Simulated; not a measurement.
# Simulated STM of Ta2CF2 MXene, 2 layers, AB, part 2 of 2

Wanted: filled- and empty-state images of Ta2CF2 MXene, 2 layers, AB.

Plane-wave DFT, PBE-D3(BJ), built-in PAW (the session's first sound run).

So far. Step 2 (Relaxing the slab): The lattice constant a goes from 3.226 to 3.174 Å.

## Step 3: Images and spectra (continued)

States from -2.5 to 0 eV. Planar mean of the window's density against height over the top atom:

```
height over the top atom (Å)  planar mean of the window's density (e/Å³)
                        1.50                                      2.0e-4
                        1.75                                      1.0e-4
                        2.00                                      5.1e-5
                        2.25                                      2.7e-5
                        2.50                                      1.4e-5
                        2.75                                      7.3e-6
                        3.00                                      3.8e-6
                        3.25                                      2.0e-6
                        3.50                                      1.1e-6
                        3.75                                      5.8e-7
                        4.00                                      3.2e-7
                        4.25                                      1.7e-7
                        4.50                                      9.3e-8
                        4.75                                      5.1e-8
                        5.00                                      2.8e-8
                        5.25                                      1.6e-8
                        5.50                                      8.6e-9
                        5.75                                      4.8e-9
                        6.00                                      2.7e-9
                        6.25                                      1.5e-9
                        6.50                                     8.3e-10
                        6.75                                     4.7e-10
```

Projected DOS per atom over height of the atomic layer and energy from the Fermi level. Layers: F Ta C Ta F F Ta C Ta F from below.

Values in states/eV, 22 rows by 10 columns, each cell a mean:
```
0.05 0.62 0.41 0.64 0.05 0.05 0.64 0.41 0.62 0.05
0.07 1.27 0.33 1.24 0.07 0.07 1.24 0.33 1.27 0.07
0.05 1.15 0.16 1.13 0.05 0.05 1.13 0.16 1.15 0.05
0.06 1.53 0.18 1.51 0.06 0.06 1.51 0.18 1.53 0.06
0.12 1.70 0.27 1.69 0.12 0.12 1.69 0.27 1.70 0.12
0.16 2.38 0.24 2.39 0.17 0.17 2.39 0.24 2.38 0.16
0.19 2.21 0.15 2.16 0.19 0.19 2.16 0.15 2.21 0.19
0.11 1.03 0.07 1.02 0.11 0.11 1.02 0.07 1.03 0.11
0.05 0.53 0.05 0.56 0.05 0.05 0.56 0.05 0.53 0.05
0.04 0.42 0.04 0.42 0.04 0.04 0.42 0.04 0.42 0.04
0.04 0.50 0.04 0.50 0.04 0.04 0.50 0.04 0.50 0.04
0.04 0.53 0.04 0.53 0.04 0.04 0.53 0.04 0.53 0.04
0.03 0.43 0.04 0.43 0.03 0.03 0.43 0.04 0.43 0.03
0.04 0.65 0.03 0.65 0.04 0.04 0.65 0.03 0.65 0.04
0.02 0.23 0.03 0.23 0.02 0.02 0.23 0.03 0.23 0.02
0.05 0.47 0.07 0.47 0.05 0.05 0.47 0.07 0.47 0.05
0.05 0.43 0.07 0.43 0.05 0.05 0.43 0.07 0.43 0.05
0.04 0.35 0.05 0.35 0.04 0.04 0.35 0.05 0.35 0.04
0.03 0.30 0.04 0.30 0.03 0.03 0.30 0.04 0.30 0.03
0.02 0.18 0.01 0.18 0.02 0.02 0.18 0.01 0.18 0.02
0.00 0.00 0.00 0.00 0.00 0.00 0.00 0.00 0.00 0.00
0.00 0.00 0.00 0.00 0.00 0.00 0.00 0.00 0.00 0.00
```
Columns: height of the atomic layer (Å) from 8.5 to 21.3 (not evenly spaced); rows upwards: energy from the Fermi level (eV) from -4.97 to 3.92.

Band density in the ca plane at fractional y = 0.667, with atoms of F and Ta and C within 0.2 Å of it.

Values in units of 1e-2 Å⁻³, 5 rows by 16 columns, each cell a mean:
```
2.3 1.4 1.4 0.1 0.0 0.1 0.3 3.5 3.2 4.2 1.0 0.1 0.0 0.0 0.0 0.0
2.2 2.5 2.5 0.2 0.0 0.0 0.4 3.1 2.1 3.0 1.4 0.1 0.0 0.0 0.0 0.0
2.2 5.8 5.7 1.1 0.0 0.0 0.6 2.2 2.0 1.8 1.5 0.1 0.0 0.0 0.0 0.0
2.3 6.7 7.0 1.5 0.0 0.0 0.7 2.1 2.1 1.7 1.5 0.1 0.0 0.0 0.0 0.0
2.1 3.7 3.5 0.4 0.0 0.0 0.5 2.8 1.7 2.3 1.5 0.1 0.0 0.0 0.0 0.0
```
Columns run along c (16.0 Å, from fractional 0.34 to 0.88 of the cell), rows up along a (3.2 Å). Atoms in or near the plane, at fractional coordinates: Ta at (0.41, 0.33), C at (0.63, 0.33).

Band density in the ca plane at fractional y = 0.667, with atoms of F and Ta and C within 0.2 Å of it.

Ten steps, logarithmic in the rise over the least value, from '0' (0.00 Å⁻³) to '9' (0.13 Å⁻³), each cell a mean:
```
00000000000000001368987666676421100011224688
00000000000000001368986666666421100011234688
00000000000000011246887777887531100001135787
00000000000000134534666788998753100000136776
00000000000001258972456799889974100000246776
00000000000001258972456799889974200000246776
00000000000000135643566788998753100000146776
00000000000000011236777777887531100000135787
```
Columns run along c (16.0 Å, from fractional 0.08 to 0.62 of the cell), rows up along a (3.2 Å). Atoms in or near the plane, at fractional coordinates: F at (0.28, 0.33), Ta at (0.41, 0.33).

Band density in the ca plane at fractional y = 0.667, with atoms of F and Ta and C within 0.2 Å of it.

Ten steps, logarithmic in the rise over the least value, from '0' (0.00 Å⁻³) to '9' (0.18 Å⁻³), each cell a mean:
```
00000000000000000001357997776776521110001233
00000000000000000001358997666676521110011233
00000000000000000011236788777888642100001135
00000000000000000124543677788999853100000135
00000000000000000258983466789989975200000135
00000000000000000258993466789989975200000135
00000000000000000135653577789999864200000135
00000000000000000011235788777898642100000135
```
Columns run along c (16.0 Å, from fractional 0.04 to 0.58 of the cell), rows up along a (3.2 Å). Atoms in or near the plane, at fractional coordinates: F at (0.28, 0.33), Ta at (0.41, 0.33).

By hand: a state at energy E under a flat barrier decays with κ = 0.512 √(barrier in eV) Å⁻¹. For the window at +1 V the mean barrier is 3.83 − (+0.50) = 3.33 eV, so κ = 0.93 Å⁻¹ for states at the zone centre; the fit gives 0.94 Å⁻¹. The two agree.

Over the biases and setpoints the corrugation runs from 0.012 to 0.28 Å.

## Step 4: Varying the input

A run with a changed input: it repeats the earlier run that gave the images with kpoints.mp_grid.grid from [24, 24, 1] to [5, 5, 1]; its output block differs too.

File input.yaml:

```yaml
crystal:
  lattice:
    - [3.1744352963, 0.0, 0.0]
    - [-1.5872176481, 2.7491416093, 0.0]
    - [0.0, 0.0, 29.825160456]
  atoms:
    - { symbol: F, position: [0.3333333333, 0.6666666667, 0.2849942756] }
    - { symbol: Ta, position: [0.6666666667, 0.3333333333, 0.3323577546] }
    - { symbol: C, position: [0.0, 0.0, 0.3692592679] }
    - { symbol: Ta, position: [0.3333333333, 0.6666666667, 0.406151665] }
    - { symbol: F, position: [0.6666666667, 0.3333333333, 0.4532465555] }
    - { symbol: F, position: [0.6666666667, 0.3333333333, 0.5467534445] }
    - { symbol: Ta, position: [0.0, 0.0, 0.593848335] }
    - { symbol: C, position: [0.3333333333, 0.6666666667, 0.6307407321] }
    - { symbol: Ta, position: [0.6666666667, 0.3333333333, 0.6676422454] }
    - { symbol: F, position: [0.0, 0.0, 0.7150057244] }
kpoints:
  mp_grid: { grid: [5, 5, 1] }
hamiltonian:
  xc: pbe
  dispersion: d3bj
scf:
  occupations: { method: fermi_dirac, width: 0.05 }
  convergence: { dr2_threshold: 1.0e-09 }
  n_extra_bands: 18
efield:
  axis: 3
  dipole_correction: true
  ramp_position: 0.97
  ramp_width: 0.06
output:
  band_densities: [{ e_range: [-1.5, 0] }, { e_range: [0, 1.5] }]
  write_potential: true
  write_density: true
  volumetric_format: npy
basis:
  ecutwfc: "600 eV"
```

The run is started by

```bash
$ dft run input.yaml --threads 2 --pin off --max-ram 3072MiB --backend cpu --events-out ev --progress --plain --runs-dir out
```

The job ended after 18 s (2 threads of Arm Neoverse N1, shared host; peak memory 0.68 GiB; 35 s of CPU time).

```
                                    quantity  this run  earlier run  difference
              work function, upper face (eV)     3.866        3.830       0.036
              decay constant at -1.5 V (Å⁻¹)     1.159        1.206      -0.048
corrugation at -1.5 V, setpoint from 3 Å (Å)    0.2688       0.2618      0.0070
              decay constant at +1.5 V (Å⁻¹)    0.8929       0.8904      0.0026
corrugation at +1.5 V, setpoint from 3 Å (Å)   0.02290      0.03031     -0.0074
```

What moves beyond 0.01 in its unit (for the dipole 0.5 % and 5e-5 e·Å, for corrugations under 0.1 Å a tenth of their size): decay constant at -1.5 V (-0.0479 Å⁻¹), work function, upper face (+0.0359 eV) and corrugation at +1.5 V, setpoint from 3 Å (-0.00741 Å).

The change shows in the results, which are not taken further.

## Step 5: A changed input: efield.ramp_width = 0.04

Another changed input: it repeats the earlier run that gave the images with efield.ramp_width from 0.06 to 0.04; its output block differs too.

Changes to input.yaml since step 4:

```diff
@@ -17,3 +17,3 @@
 kpoints:
-  mp_grid: { grid: [5, 5, 1] }
+  mp_grid: { grid: [24, 24, 1] }
 hamiltonian:
@@ -29,3 +29,3 @@
   ramp_position: 0.97
-  ramp_width: 0.06
+  ramp_width: 0.04
 output:
```

Run time: 3.5 min. Hardware: 2 threads; peak memory 1.9 GiB.

Numbers from this step:

| Quantity | Value |
| --- | --- |
| dipole along the normal | -7.22e-7 e·Å |

Tip height over the top atom over a1 and a2. Constant current at the density 3.342e-06 e/Å^3, sample bias -1.5 V.

Values in Å, 12 rows by 16 columns, each cell a mean:
```
3.13 3.12 3.10 3.06 3.02 2.98 2.94 2.92 2.93 2.96 3.00 3.04 3.08 3.11 3.13 3.14
3.11 3.09 3.06 3.02 2.98 2.94 2.92 2.92 2.93 2.97 3.01 3.05 3.08 3.10 3.12 3.12
3.06 3.04 3.01 2.97 2.94 2.91 2.90 2.91 2.94 2.97 3.01 3.04 3.06 3.08 3.09 3.08
3.01 2.98 2.96 2.93 2.90 2.89 2.89 2.91 2.93 2.96 2.99 3.02 3.03 3.04 3.04 3.03
2.95 2.94 2.92 2.90 2.90 2.89 2.90 2.91 2.93 2.95 2.97 2.98 2.99 2.99 2.98 2.97
2.93 2.92 2.92 2.92 2.92 2.92 2.92 2.92 2.93 2.93 2.93 2.94 2.94 2.94 2.94 2.93
2.94 2.95 2.96 2.96 2.96 2.96 2.95 2.93 2.92 2.91 2.90 2.90 2.90 2.91 2.92 2.93
2.99 3.00 3.01 3.01 3.00 2.99 2.97 2.94 2.92 2.90 2.89 2.89 2.89 2.91 2.94 2.96
3.04 3.06 3.06 3.06 3.04 3.02 2.99 2.95 2.92 2.90 2.89 2.90 2.92 2.96 2.99 3.02
3.09 3.10 3.10 3.09 3.06 3.03 2.99 2.95 2.92 2.90 2.91 2.93 2.97 3.01 3.04 3.07
3.13 3.13 3.12 3.10 3.07 3.03 2.99 2.95 2.92 2.92 2.94 2.97 3.01 3.06 3.09 3.11
3.14 3.13 3.12 3.09 3.05 3.01 2.97 2.94 2.93 2.94 2.97 3.01 3.05 3.09 3.12 3.13
```
Columns: a1 from 0 to 0.963; rows upwards: a2 from 0 to 0.963.

Tip height over the top atom over a1 and a2. Constant current at the density 2.159e-04 e/Å^3, sample bias +1.5 V.

Ten even steps from '_' (2.987 Å) to '@' (3.017 Å):
```
@@@@@@%%%%##**++==--::::......::::--==++**##%%%%@@@@@@
@@@@%%%%####++====::::........::::====++####%%%%@@@@@@
@@%%%%####++====--::..........::--====++####%%%%@@@@@@
%%%%####++++==--::............::--==++++####%%%%%%%%%%
%%####++++==--::......__......::--==++++####%%%%%%%%%%
##**++====--::....________....::--====++**####%%%%%%##
**++====--::....__________....::--====++****########**
++====--::....____________....::--====++++**********++
==--::::....______________....::::--====++++++++++++==
--::::......____________......::::--==================
::::......______________......::::----============----
::..........________..........::::::--------------::::
::..........................::::::::::::::::::::::::::
::........................::::::::::::::::::::::::::::
::::::::::::::::::::::::::::::::::::::::::::::::::::::
::::::------------::::::::::::::::::......::::::::::::
----==============------::::::::::........::::::::::--
========++++==========----::::::..........::::::----==
++++++++++++++++++======--::::::........::::::--======
****########****++++====--::::::......::::::--====++++
##############****++====--::::::::::::::::--====++****
%%%%%%%%%%%%####**++====--::::::::::::::--====++**####
%%%%%%%%%%%%%%##**++====--::::::::::::--====++**##%%%%
@@@@@@@@%%%%%%##**++====--::::::::::--====++**##%%%%%%
@@@@@@@@%%%%%%##**++==--::::::::::::--==++**##%%%%%%@@
@@@@@@@@%%%%##**++====--::::::::::--====++**##%%%%@@@@
@@@@@@@@%%%%##**++==--::::::::::::--==++**##%%%%@@@@@@
```
Columns: a1 from 0 to 0.963; rows upwards: a2 from 0 to 0.963.

```
                                    quantity  this run  earlier run  difference
              work function, upper face (eV)     3.830        3.830      4.8e-6
              decay constant at -1.5 V (Å⁻¹)     1.206        1.206     -1.3e-6
corrugation at -1.5 V, setpoint from 3 Å (Å)    0.2618       0.2618      2.2e-7
              decay constant at +1.5 V (Å⁻¹)    0.8904       0.8904      3.2e-5
corrugation at +1.5 V, setpoint from 3 Å (Å)   0.03029      0.03031     -2.3e-5
```

Nothing in the table moves by 0.01 in its unit.

## Step 6: Summary of results

```yaml
work_function: 3.83 eV
filled_states_sample_bias_minus_1_v_setpoint_the_mean_density_at_3_a: corrugation 0.26 Å, highest over F
filled_states_sample_bias_minus_1_v_setpoint_the_mean_density_at_4p5_a: corrugation 0.075 Å, highest over F
filled_states_sample_bias_minus_1p5_v_setpoint_the_mean_density_at_3_a: corrugation 0.26 Å, highest over F
filled_states_sample_bias_minus_1p5_v_setpoint_the_mean_density_at_4p5_a: corrugation 0.078 Å, highest over F
filled_states_sample_bias_minus_2p5_v_setpoint_the_mean_density_at_3_a: corrugation 0.28 Å, highest over F
filled_states_sample_bias_minus_2p5_v_setpoint_the_mean_density_at_4p5_a: corrugation 0.079 Å, highest over F
empty_states_sample_bias_plus_1_v_setpoint_the_mean_density_at_3_a: corrugation 0.044 Å, highest over F
empty_states_sample_bias_plus_1_v_setpoint_the_mean_density_at_4p5_a: corrugation 0.014 Å, highest over F
empty_states_sample_bias_plus_1p5_v_setpoint_the_mean_density_at_3_a: corrugation 0.030 Å, highest over F
empty_states_sample_bias_plus_1p5_v_setpoint_the_mean_density_at_4p5_a: corrugation 0.013 Å, highest over F
empty_states_sample_bias_plus_2p5_v_setpoint_the_mean_density_at_3_a: corrugation 0.025 Å, highest over F
empty_states_sample_bias_plus_2p5_v_setpoint_the_mean_density_at_4p5_a: corrugation 0.012 Å, highest over F
```

**Reading.** The bright spots lie over F in the filled states and over F in the empty states, with corrugations from 0.012 to 0.28 Å. Between 3 and 5 Å the density falls as exp(−2κz) with κ from 0.82 to 1.23 Å⁻¹, so the current drops by a factor of 5.2 to 12 per ångström. The Tersoff-Hamann model takes an s-wave tip and leaves out forces between tip and sample. The main runs have no spin polarisation; a magnetic state could lie lower and would change these results. Spin-orbit coupling is left out, which matters for the bands of elements this heavy. The MXene's terminations sit over the metal atoms of its far layer; the site over carbon or nitrogen, which some compounds prefer, was not run.

[Logs are printed without paths, hosts, clocks, repeated set-up lines and the standing remarks that a program may print on its own settings, such as how far it seeks lower states.]

[Hosts, paths, dates, database ids (printed as entryN), source tags and the programs' standing remarks are cut or masked in the printed files.]
